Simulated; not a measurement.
# 1T-MnF2 monolayer: dipole of the cell against applied field, fitted and tested on a withheld row

System: 1T-MnF2 monolayer, 2 F and 1 Mn in the cell. Cell as run: a = 3.323, b = 3.323, c = 19.940 Å, angles 90.0, 90.0, 120.0°, 3 atoms. From the study “1T-MnF2 monolayer in a perpendicular field”.

Method: plane-wave DFT, PBE-D3(BJ), built-in PAW; response to a field along the normal, atoms held. Semilocal functionals give gaps that are too small, and excitons are not included.

The table, with one value held back:

| applied field (V/Å) | dipole of the cell (e·Å) |
| --- | --- |
| -0.05 | -0.00625 |
| 0 | 0.00000 |
| 0.05 | ? |
| 0.1 | 0.01250 |
| 0.2 | 0.02501 |
| 0.3 | 0.03753 |

Fit the rows given and predict the dipole of the cell at applied field = 0.05 V/Å.

**Law.** In a weak field the induced dipole is proportional to the field, so the points should lie on a straight line whose intercept is the permanent dipole. In symbols, p = c0 + c1 F, with dipole of the cell in e·Å.

**Fit.** Least squares on 5 rows: the means are 0.11 for F and 0.013758 for the value; the sums about the means are Sxx = 0.082 and Sxy = 0.0102566. So c1 = Sxy/Sxx = 0.12508 and c0 = 0.013758 − c1 × 0.11 = -8.5366e-7.

| applied field (V/Å) | computed | fit | computed − fit |
| --- | --- | --- | --- |
| -0.05 | -0.00625 | -0.006255 | 0.000005 |
| 0 | 0.00000 | -0.000001 | 0.000001 |
| 0.1 | 0.01250 | 0.012507 | -0.000007 |
| 0.2 | 0.02501 | 0.025015 | -0.000005 |
| 0.3 | 0.03753 | 0.037523 | 0.000007 |

The slope, 0.125 e Å²/V, is the response of the cell; times 14.40 eV Å it is a polarisability volume α of 1.8 Å³. Over the cell's area of 9.564 Å², 4πα/A = 2.37 Å, which in a slab model is d (1 − 1/ε).

**Prediction.** At applied field = 0.05 V/Å the law predicts 0.006253 e·Å. The computed value is 0.00625 e·Å, within one unit of its last digit of the prediction. The row lies between fitted rows, so this is an interpolation. The miss is of the size of the rounding of the printed values.

Wall times in the study that this comes from, which may hold more runs than are used here (PBE-D3(BJ), spin-polarised, MnF2, 3 atoms, k-mesh 18×18×1, cutoff 420 eV), all on 2 threads of AMD EPYC 7R43 (Zen 3), shared host:

| run | runs | wall time |
| --- | --- | --- |
| SCF, bands and DOS | 2 | 50 to 55 s each |
| SCF and bands | 4 | 35 to 37 s each |

[Hosts, paths, dates, database ids (printed as entryN), source tags and the programs' standing remarks are cut or masked in the printed files.]

[Maps of the electrostatic potential energy from the program leave out the sawtooth potential of an applied field or a dipole correction, so their vacuum need not be flat; planar profiles and work functions include it.]
